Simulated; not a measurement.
## Quasi-harmonic thermodynamics of CdTe (F-43m)

Aim: the lattice, expansion, heat capacity and bulk modulus of CdTe as it warms.

Method: DFT RPBE, scalar-relativistic, plane waves, PAW.

The database entry behind the starting cell differs from later determinations by our own check (an axis about 1.1 % short against later determinations), so it need not match the best structure at ambient conditions.

**1. Starting point**

It takes space group F-43m (No. 216, cubic). Conventional cell: a = 6.410 Å, b = 6.410 Å, c = 6.410 Å, α = 90.00°, β = 90.00°, γ = 90.00°. Nearest to Cd lie 4 Te at 2.78 Å. Nearest to Te lie 4 Cd at 2.78 Å. Farther neighbours and most contacts between anions are not listed.

**2. Probe on a coarse mesh**

Before spending time, one coarse run tells the gap and the pressure of the starting cell.

The input, input.yaml:

```yaml
crystal:
  lattice:
    - [0.0, 3.205, 3.205]
    - [3.205, 0.0, 3.205]
    - [3.205, 3.205, 0.0]
  atoms:
    - { symbol: Cd, position: [0.0, 0.0, 0.0] }
    - { symbol: Te, position: [0.25, 0.25, 0.25] }
kpoints:
  mp_grid: { grid: [6, 6, 6] }
hamiltonian:
  xc: rpbe
scf:
  occupations: { method: gaussian, width: 0.1 }
output:
  forces: true
  stress: true
  eigenvalues: true
```

Run with:

```console
$ dft run input.yaml --threads 2 --pin off --max-ram 5120MiB --backend cpu --events-out ev --progress --plain --runs-dir out
```

Numbers of over 12 decimals in the logs are rounded to 6 here.

The program printed:

```text
Engine: dft, aarch64-unknown-linux-gnu
Pseudopotentials: kind: paw
Pseudopotential: Cd, paw, valence charge 20, recommended cutoff 420 eV (normal), Cd.paw
Pseudopotential: Te, paw, valence charge 16, recommended cutoff 420 eV (normal), Te.paw
Functional definition: RPBE
  parameter kappa = 0.804
  parameter beta = 0.066725
  exchange = rpbe_x(kappa = kappa, mu = beta*pi^2/3)
  correlation = pbe_c(beta = beta)
Crystal: 2 atoms, lattice volume = 65.844 Å³
Basis set: ecut = 420 eV, 1243 PW (Γ), exchange–correlation on 64×64×64 points (8 copies of the dense FFT grid, shifted against one another)
Bands: 22, of which v1, the nominal top of the filled ones, is band 18 counted from 1 (17 counted from 0)
Symmetry: 24 space group operations
Space group: F-43m (ITA 216), of the structure as read, at distance tolerance 4.0e-5 Å
k-points: 16 of 216 (time reversal used)
Non-local potential: Cd, projectors of the file, l = 0: 3, l = 1: 2, l = 2: 2, l = 3: 1
Non-local potential: Te, projectors of the file, l = 0: 2, l = 1: 2, l = 2: 2, l = 3: 2
PAW form: soft (Blöchl's): semilocal exchange-correlation on the pseudo side does not see the compensation charge
PAW frozen core: Cd, regenerated for the run's functional, and the local potential with it (the file was generated under x = pbe(κ = 0.804, μ = 0.219515), c = pbe(β = 0.066725))
PAW frozen core: Te, regenerated for the run's functional, and the local potential with it (the file was generated under x = pbe(κ = 0.804, μ = 0.219515), c = pbe(β = 0.066725))
PAW one-centre angular grid: Cd, 590 points (default); XC on 64 Gauss nodes
PAW one-centre angular grid: Te, 590 points (default); XC on 64 Gauss nodes
Initial density: superposition of atomic densities (neutral atoms: chi_scale 0, normalization atom), corrected by the library's trained network
Initial wavefunctions: pseudopotential atomic-orbital guess
Functional: x = rpbe, c = pbe(β = 0.066725)
SCF iter   1: F=—  HF=-15252.390435 eV  |F-HF|=—  |Δ(HF+E_count)|=         —  Δρ=2.65e-3  dr2=3.56e-3  ethr=1.77e-3  ⟨swp⟩=5.9  Hψ=1641  notcnv=0
preconditioner: auto → none  [insulator: Δε(μ)=1.010 eV  Ē_g=11.669 eV  σ=0.100 eV  W_gap=1.00  n_scr=14 (ndim 8)  ℏωp=19.4 eV  f_vac=0.179  D(μ)=0.00/eV (n_scr^D=0)  ε∞_Penn≈3.8]
SCF iter   2: F=—  HF=-15252.389732 eV  |F-HF|=—  |Δ(HF+E_count)|=   7.03e-4  Δρ=1.00e-3  dr2=4.49e-4  ethr=9.88e-6  ⟨swp⟩=2.0  Hψ=754  notcnv=0
SCF iter   3: F=—  HF=-15252.389664 eV  |F-HF|=—  |Δ(HF+E_count)|=   6.89e-5  Δρ=3.80e-4  dr2=4.06e-5  ethr=1.25e-6  ⟨swp⟩=2.1  Hψ=578  notcnv=0
SCF iter   4: F=—  HF=-15252.389717 eV  |F-HF|=—  |Δ(HF+E_count)|=   5.31e-5  Δρ=8.14e-5  dr2=3.56e-6  ethr=1.13e-7  ⟨swp⟩=2.0  Hψ=496  notcnv=0
iter 5 did not close the SCF: its close was put off for the readings that it lacked (scf_convergence_deferred on its scf_iter line)
SCF iter   5: F=-15252.389720 eV  HF=-15252.389720 eV  |F-HF|=2.75e-7  |Δ(HF+E_count)|=   3.24e-6  Δρ=1.36e-5  dr2=9.67e-8  ethr=9.89e-9  ⟨swp⟩=2.0  Hψ=496  notcnv=0
SCF iter   6: F=-15252.389720 eV  HF=-15252.389720 eV  |F-HF|=2.67e-8  |Δ(HF+E_count)|=   3.08e-7  Δρ=3.48e-6  dr2=5.09e-9  ethr=2.69e-10  ⟨swp⟩=3.2  Hψ=1411  notcnv=0
SCF 1 converged in 6 iterations: F = -15252.389720 eV  dr2 = 5.09e-9
  greatest PAW one-centre occupation: 1.000 electrons in one spin orbital (limit 2), on the Cd atom at site 0 (counted from 0), in its partial waves of l = 0
SCF converged after 6 iterations
Free energy (F): -15252.389720 eV
Harris-Foulkes:  -15252.389720 eV  (|F-HF|=2.67e-8)
Internal energy: -15252.389720 eV  (E = F + TS)
E sigma→0 (E₀):  -15252.389720 eV
Fermi energy:    8.572535 eV
--- Per-component energies (eV) ---
  E_band       = -771.636274
  E_kinetic    = 686.329514
  E_local      = -5346.860481  (includes V_loc(G=0)·N_el)
  E_nonlocal   = -278.785216
  E_hartree    = 2706.723279
  E_xc         = -302.125122
  E_vxc        = -326.412924  (∫ρ·V_xc dr)
  E_paw        = -8762.775030  (= ΣΔE_a)
  E_vpaw       = -919.351191  (= ΣTr[D̂ρ^β])
  E_aug_tail   = -0.000199  (compensation charges beyond the density's cutoff)
  E_ewald      = -3954.745301
  E_core_change = -0.151164  (= ΣΔE_core)
  E_smearing   = -0.000000  (= −TS)
  E_closure    = 0.000000  (closes the sum)
  Σ components = -15252.389720   (vs F -15252.389720, Δ=0.00e0)
--- Forces (eV/Å), atoms counted from 1 ---
  atom   1  Cd     0.00000000    -0.00000000     0.00000000
  atom   2  Te    -0.00000000     0.00000000     0.00000000
  max |Σ_I F_I| component: 1.23e-16 eV/Å
--- Stress (GPa, compression-positive) ---
        6.008920       0.000000      -0.000000
        0.000000       6.008920       0.000000
       -0.000000       0.000000       6.008920
  P = ⅓ Tr σ = 6.0089 GPa (60.089 kbar)
--- Band table (eV; the first three rows and the last of 16) ---
  k-point 0: bands = [... 14 lower, -0.0649, 8.0549, 8.0549, 8.0549, 9.0796, 12.7074, 12.7074, 12.7074]
  k-point 1: bands = [... 14 lower, -0.0662, 6.3218, 7.8140, 7.8140, 10.1038, 12.9129, 13.0593, 13.0593]
  k-point 2: bands = [... 14 lower, 0.0428, 4.3943, 7.4123, 7.4123, 10.1387, 13.3538, 13.3538, 14.5679]
  k-point 15: bands = [... 14 lower, 0.5446, 3.7222, 5.7490, 5.8367, 11.8969, 11.9603, 14.9167, 15.2182]
```

Run time: 1.8 s. Hardware: 2 threads of Arm Neoverse V1, shared host; peak memory 0.32 GiB.

The column dr2 measures how far the density is from self-consistency, as an energy; F and HF (Harris–Foulkes) agree once it is small.

Numbers from this step:

```
pressure          : 6.009 GPa
gap on the k-mesh : 1.025 eV
volume per atom   : 32.92 Å³
```

The start is under 6.0 GPa at this level and looks like an insulator or semiconductor on this mesh.

**3. Relaxation**

The vibrations must be taken about the equilibrium of this functional, not about the starting cell, so the structure is relaxed.

input.yaml, the sections that differ from step 2:

```yaml
kpoints:
  mp_grid: { grid: [8, 8, 8] }
scf:
  occupations: { method: gaussian, width: 0.02 }
relax:
  adjacent_minimum: "off"
  f_tol: 0.005
  max_steps: 80
  cell: { stress_tol: 0.05 }
# crystal, hamiltonian, output: as in step 2
```

The program printed:

```text
[...]
Crystal: 2 atoms, lattice volume = 65.844 Å³
Basis set: ecut = 420 eV, 1243 PW (Γ), exchange–correlation on 64×64×64 points (8 copies of the dense FFT grid, shifted against one another)
Bands: 22, of which v1, the nominal top of the filled ones, is band 18 counted from 1 (17 counted from 0)
Symmetry: 24 space group operations
[...]
k-points: 29 of 512 (time reversal used)
[...]
SCF iter   1: F=—  HF=-15252.395436 eV  |F-HF|=—  |Δ(HF+E_count)|=         —  Δρ=2.64e-3  dr2=3.67e-3  ethr=1.77e-3  ⟨swp⟩=6.3  Hψ=3074  notcnv=0
[...]
SCF iter   6: F=-15252.394656 eV  HF=-15252.394656 eV  |F-HF|=3.14e-8  |Δ(HF+E_count)|=   3.52e-7  Δρ=3.36e-6  dr2=4.72e-9  ethr=2.41e-10  ⟨swp⟩=3.0  Hψ=2421  notcnv=0
SCF 1 converged in 6 iterations: F = -15252.394656 eV  dr2 = 4.72e-9
[...]
relax step   1: F+E_penalty+E_count = -15252.39465582 eV  Δ(F+E_penalty+E_count) = +0.000e0 eV  max|allowed force component| = 9.136e-17 eV/Å  Δτ_max = 0.0000 Å  P = +5.989 GPa  Ω = 65.844 Å³  (6 SCF iters, dr2 threshold 1.00e-7 eV, accepted)
Crystal: 2 atoms, lattice volume = 75.950 Å³
Basis set: ecut = 420 eV, 1459 PW (Γ), exchange–correlation on 64×64×64 points (8 copies of the dense FFT grid, shifted against one another)
[...]
iter 1 solved again at ethr=1.43e-5 eV; its pass at ethr=3.10e-3 eV (dr2=5.15e-3 eV) is discarded
[...]
SCF iter   6: F=-15252.555819 eV  HF=-15252.555818 eV  |F-HF|=2.42e-7  |Δ(HF+E_count)|=   4.00e-6  Δρ=6.73e-6  dr2=3.87e-8  ethr=5.56e-10  ⟨swp⟩=7.2  Hψ=2985  notcnv=0
SCF 2 converged in 6 iterations: F = -15252.555819 eV  dr2 = 3.87e-8
relax step   2: F+E_penalty+E_count = -15252.55581868 eV  Δ(F+E_penalty+E_count) = -1.612e-1 eV  max|allowed force component| = 1.590e-17 eV/Å  Δτ_max = 0.0000 Å  P = -0.039 GPa  Ω = 75.950 Å³  energy of the carried Pulay correction = -2.253e-3 eV  (6 SCF iters, dr2 threshold 2.00e-7 eV, accepted)
[...]
SCF iter   7: F=-15252.557581 eV  HF=-15252.557581 eV  |F-HF|=3.37e-10  |Δ(HF+E_count)|=  7.00e-10  Δρ=1.19e-7  dr2=5.75e-12  ethr=1.00e-12  ⟨swp⟩=7.0  Hψ=2959  notcnv=0
SCF 3 converged in 7 iterations: F = -15252.557581 eV  dr2 = 5.75e-12
relax step   3: F+E_penalty+E_count = -15252.55758104 eV  Δ(F+E_penalty+E_count) = -1.762e-3 eV  max|allowed force component| = 2.053e-17 eV/Å  Δτ_max = 0.0000 Å  P = -0.050 GPa  Ω = 75.950 Å³  stress off target by 4.97e-2 GPa  SCF on the basis re-selected at this cell (its energy is not comparable with the rows above)  (7 SCF iters)
basis re-selected at this cell: Δ(F+E_penalty+E_count) = -1.762e-3 eV, ΔP = -0.011 GPa vs the last step (what re-selecting the basis moved, of the pressure what is left beyond the Pulay correction that the steps carried, after the strain that the cell walked since its last selection, with what the two solves' SCF thresholds leave and, on support functions, any second-order correction that the steps lacked; it is no m [...]
SCF converged after 7 iterations
Free energy (F): -15252.557581 eV
[...]
Internal energy: -15252.557581 eV  (E = F + TS)
E sigma→0 (E₀):  -15252.557581 eV
Fermi energy:    6.422699 eV
[...]
--- Stress (GPa, compression-positive) ---
       -0.049732      -0.000000      -0.000000
       -0.000000      -0.049732       0.000000
       -0.000000       0.000000      -0.049732
  P = ⅓ Tr σ = -0.0497 GPa (-0.497 kbar)
--- Band table (eV; the first three rows and the last of 29) ---
  k-point 0: bands = [... 14 lower, -1.6672, 6.1227, 6.1227, 6.1227, 6.7219, 10.8591, 10.8591, 10.8591]
  k-point 1: bands = [... 14 lower, -1.6676, 5.0169, 6.0160, 6.0160, 7.5825, 10.8270, 11.0392, 11.0392]
  k-point 2: bands = [... 14 lower, -1.6670, 3.7252, 5.7850, 5.7850, 8.0202, 11.3462, 11.3462, 11.4322]
  k-point 28: bands = [... 14 lower, -1.2302, 2.4772, 4.2445, 4.3903, 10.0330, 10.9886, 11.6613, 12.6277]
--- Relaxed structure (2 steps of the walk, 2 accepted, 1 SCFs on fresh bases) ---
  F+E_penalty+E_count = -15252.55758104 eV   max|allowed force component| = 2.053e-17 eV/Å   (the final SCF, on the basis selected at the relaxed cell)
  cell:  # Å, volume = 75.9504 Å³
    - [0, 3.361244, 3.361244]
    - [3.361244, 0, 3.361244]
    - [3.361244, 3.361244, 0]
  atoms:
    - { symbol: Cd, position: [0, 0, 0] }
    - { symbol: Te, position: [0.25, 0.25, 0.25] }
```

The job ended after 8.1 s (2 threads; peak memory 0.4 GiB; 16 s of CPU time).

Relaxation path:

| step | energy less that of the first step (eV) | largest force component (eV/Å) | pressure (GPa) | volume (Å³) |
| --- | --- | --- | --- | --- |
| 1 | 0.0000 | 0.0000 | 5.99 | 65.84 |
| 2 | -0.1612 | 0.0000 | -0.04 | 75.95 |
| 3* | -0.1629 | 0.0000 | -0.05 | 75.95 |

Relaxation steps marked * repeat the geometry before them on a plane-wave basis chosen anew for their cell, so energy and pressure can jump there.

Forces are held to the 24 operations that the run works with; a distortion that breaks them can't arise in this run.

| conventional cell, symmetrised | before | after | change |
| --- | --- | --- | --- |
| a (Å) | 6.410 | 6.722 | +4.9 % |
| b (Å) | 6.410 | 6.722 | +4.9 % |
| c (Å) | 6.410 | 6.722 | +4.9 % |
| volume (Å³/atom) | 32.92 | 37.98 | +15.3 % |

The relaxed structure:

```
Cd Te
1.0
     0.00000    3.36124    3.36124
     3.36124    0.00000    3.36124
     3.36124    3.36124    0.00000
Cd Te
1 1
Direct
  0.00000 0.00000 0.00000
  0.25000 0.25000 0.25000
```

This step gave:

```yaml
pressure: -0.04973 GPa
gap_on_the_k_mesh: 0.5992 eV
volume_per_atom: 37.98 Å³
```

The relaxation ends with a pressure of -0.05 GPa.

**4. A second relaxation**

The relaxation is run once more from where the first one ended, as the script does after a large change of volume or of the gap, with mesh and occupations reviewed.

input.yaml, the sections that differ from step 3:

```yaml
crystal:
  lattice:
    - [0.0, 3.36124375, 3.36124375]
    - [3.36124375, 0.0, 3.36124375]
    - [3.36124375, 3.36124375, 0.0]
  atoms:
    - { symbol: Cd, position: [0.0, 0.0, 0.0] }
    - { symbol: Te, position: [0.25, 0.25, 0.25] }
kpoints:
  mp_grid: { grid: [10, 10, 10] }
output:
  forces: true
  stress: true
  eigenvalues: true
  write_density: true
  write_potential: true
  elf: true
  volumetric_format: npy
# hamiltonian, scf, relax: as in step 3
```

The program printed:

```text
[...]
Crystal: 2 atoms, lattice volume = 75.950 Å³
Basis set: ecut = 420 eV, 1459 PW (Γ), exchange–correlation on 64×64×64 points (8 copies of the dense FFT grid, shifted against one another)
Bands: 22, of which v1, the nominal top of the filled ones, is band 18 counted from 1 (17 counted from 0)
Symmetry: 24 space group operations
[...]
k-points: 47 of 1000 (time reversal used)
[...]
SCF iter   1: F=—  HF=-15252.558413 eV  |F-HF|=—  |Δ(HF+E_count)|=         —  Δρ=2.31e-3  dr2=3.48e-3  ethr=1.77e-3  ⟨swp⟩=6.3  Hψ=4931  notcnv=0
[...]
SCF iter   6: F=-15252.558194 eV  HF=-15252.558194 eV  |F-HF|=1.12e-7  |Δ(HF+E_count)|=   6.94e-7  Δρ=4.57e-6  dr2=9.54e-9  ethr=2.78e-10  ⟨swp⟩=10.3  Hψ=7111  notcnv=0
SCF 1 converged in 6 iterations: F = -15252.558194 eV  dr2 = 9.54e-9
[...]
relax step   1: F+E_penalty+E_count = -15252.55819415 eV  Δ(F+E_penalty+E_count) = +0.000e0 eV  max|allowed force component| = 8.327e-17 eV/Å  Δτ_max = 0.0000 Å  P = -0.050 GPa  Ω = 75.950 Å³  (6 SCF iters, dr2 threshold 1.00e-7 eV, accepted)
[...]
SCF iter   1: F=—  HF=-15252.558201 eV  |F-HF|=—  |Δ(HF+E_count)|=         —  Δρ=4.61e-6  dr2=1.00e-8  ethr=9.87e-8  ⟨swp⟩=4.0  Hψ=7713  notcnv=0
eigensolver tolerance schedule: the retry pair's looser diagonalisation over-reported the residual by 3540.25 of it (diagonalisation noise at 0.13 of the residual, at the tolerance the schedule requests for it); recorded, not acted on — ethr = c·dr2/N_el stays at c = 1.0e-1
[...]
SCF iter   2: F=—  HF=-15252.558194 eV  |F-HF|=—  |Δ(HF+E_count)|=   6.77e-6  Δρ=2.54e-6  dr2=3.05e-9  ethr=2.79e-11  ⟨swp⟩=3.1  Hψ=2237  notcnv=0
[...]
SCF iter   5: F=-15252.558194 eV  HF=-15252.558194 eV  |F-HF|=1.07e-10  |Δ(HF+E_count)|=   1.18e-9  Δρ=7.90e-8  dr2=7.03e-12  ethr=1.00e-12  ⟨swp⟩=7.2  Hψ=4936  notcnv=0
SCF 2 converged in 5 iterations: F = -15252.558194 eV  dr2 = 7.03e-12
relax step   2: F+E_penalty+E_count = -15252.55819418 eV  Δ(F+E_penalty+E_count) = -3.325e-8 eV  max|allowed force component| = 8.211e-17 eV/Å  Δτ_max = 0.0000 Å  P = -0.050 GPa  Ω = 75.950 Å³  stress off target by 4.96e-2 GPa  SCF on the basis re-selected at this cell (its energy is not comparable with the rows above)  (5 SCF iters)
[...]
SCF converged after 5 iterations
Free energy (F): -15252.558194 eV
[...]
Internal energy: -15252.558194 eV  (E = F + TS)
E sigma→0 (E₀):  -15252.558194 eV
Fermi energy:    6.422311 eV
[...]
--- Stress (GPa, compression-positive) ---
       -0.049637       0.000000       0.000000
       -0.000000      -0.049637       0.000000
       -0.000000       0.000000      -0.049637
  P = ⅓ Tr σ = -0.0496 GPa (-0.496 kbar)
--- Band table (eV; the first three rows and the last of 47) ---
  k-point 0: bands = [... 14 lower, -1.6668, 6.1222, 6.1222, 6.1222, 6.7217, 10.8589, 10.8589, 10.8589]
  k-point 1: bands = [... 14 lower, -1.6671, 5.2855, 6.0518, 6.0518, 7.4070, 10.8128, 10.9794, 10.9794]
  k-point 2: bands = [... 14 lower, -1.6672, 4.2212, 5.8814, 5.8814, 7.9323, 11.0757, 11.2370, 11.2370]
  k-point 46: bands = [... 14 lower, -1.2346, 2.4652, 4.2791, 4.4106, 9.8850, 10.5495, 12.1774, 12.8168]
--- Relaxed structure (1 steps of the walk, 1 accepted, 1 SCFs on fresh bases) ---
[...]
cell:  # Å, volume = 75.9504 Å³
    - [0.0, 3.36124375, 3.36124375]
    - [3.36124375, 0.0, 3.36124375]
    - [3.36124375, 3.36124375, 0.0]
  atoms:
    - { symbol: Cd, position: [0.0, 0.0, 0.0] }
    - { symbol: Te, position: [0.25, 0.25, 0.25] }
```

Wall time 9.8 s (2 threads); peak memory 0.42 GiB.

Little changed from the start: no atom moved by 0.005 Å and no cell edge by 0.1 %.

This step gave:

```yaml
pressure: -0.04964 GPa
gap_on_the_k_mesh: 0.5995 eV
```

ELF in the ac plane of a cell with a along [110], b along [-110] and c along [001] of the cube at fractional y = 0.000, with atoms of Cd and Te within 0.2 Å of it. It is the smooth field of the valence electrons, not physical close to the nuclei.

Ten even steps from '0' (0.00) to '9' (0.84), each cell a mean:
```
863247777423687523677753258
542377667732455325776775235
322675445762232247654567422
124763113674211367510157631
126752002576211476401046741
026763013676201476410146741
014765445674100367644467630
003577667753000146766676410
001357777531000024677764200
000124554210000001345431000
000001111000000000011100000
000000000000000000000000000
000000000000000000000000000
100000000000010000000000000
111000000001111110000000111
221100000011222111000001112
432110000112344321000001234
753211111123576421111111246
974223443224798532345432358
```
Columns run along a (9.5 Å), rows up along c (6.7 Å), edges of the conventional cell, whose origin can differ from the input's. Atoms in or near the plane, at fractional coordinates: Cd at (0.50, 0.00), Cd at (0.00, 0.00), Te at (0.75, 0.75), Te at (0.25, 0.75).

Valence density in the ac plane of a cell with a along [110], b along [-110] and c along [001] of the cube at fractional y = 0.000, with atoms of Cd and Te within 0.2 Å of it. It is the smooth field of the valence electrons, not physical close to the nuclei.

Ten steps, logarithmic in the rise over the least value, from '0' (0 e/Å³) to '9' (23 e/Å³), each cell a mean:
```
974111111114798621111111268
652112222112566421122211246
321123553211232212245422122
111136775311111112478742111
001137886311000012589852100
000136886310000012478742100
000123553210000001245421000
000012222100000001122211000
000001111000000000011100000
000000000000000000000000000
000000000000000000000000000
000000000000000000000000000
000000000000000000000000000
000000000000000000000000000
000000000000000000000000000
110000000000111100000000011
531000000001354210000000124
863100000013687520000000257
985100000015899631000001369
```
Columns run along a (9.5 Å), rows up along c (6.7 Å), edges of the conventional cell, whose origin can differ from the input's. Atoms in or near the plane, at fractional coordinates: Cd at (0.50, 0.00), Cd at (0.00, 0.00), Te at (0.75, 0.75), Te at (0.25, 0.75).

Electrostatic potential energy in the ac plane of a cell with a along [110], b along [-110] and c along [001] of the cube at fractional y = 0.000, with atoms of Cd and Te within 0.2 Å of it. With pseudopotentials it is smooth inside the atoms' cores, unlike the true potential.

Values in eV, 10 rows by 16 columns, each cell a mean:
```
-19  -8   6   4   3   6  -2 -17 -19  -8   6   4   3   6  -2 -17
  0   5  -2  -1   3  -5   5   1   0   5  -2  -1   3  -5   5   1
  9   8  -6  15  19  -5   6   9   9   8  -6  15  19  -5   6   9
 11  10   1  -5  -3  -3   9  11  11  10   1  -5  -3  -3   9  11
 11  11   9   7   7   9  10  11  11  11   9   7   7   9  10  11
 11  11  11  10  10  11  11  11  11  11  11  10  10  11  11  11
 11  11  11  11  11  11  11  11  11  11  11  11  11  11  11  11
  9  10  10  11  11  10  10   9   9  10  10  11  11  10  10   9
 -6   3   9  10  10  10   5  -4  -6   3   9  10  10  10   5  -4
-20 -10   7  10  10   8  -4 -19 -20 -10   7  10  10   8  -4 -19
```
Columns run along a (9.5 Å; values clipped at the 3rd and 97th percentile), rows up along c (6.7 Å), edges of the conventional cell, whose origin can differ from the input's. Atoms in or near the plane, at fractional coordinates: Cd at (0.50, 0.00), Cd at (0.00, 0.00), Te at (0.75, 0.75), Te at (0.25, 0.75).

(Continued in part 2 of 3.)

[Logs are printed without paths, hosts, clocks, repeated set-up lines and the standing remarks that a program may print on its own settings, such as how far it seeks lower states.]

[Hosts, paths, dates, database ids (printed as entryN), source tags and the programs' standing remarks are cut or masked in the printed files.]

[A step with changed settings may run another functional than the one named; its input shows which.]
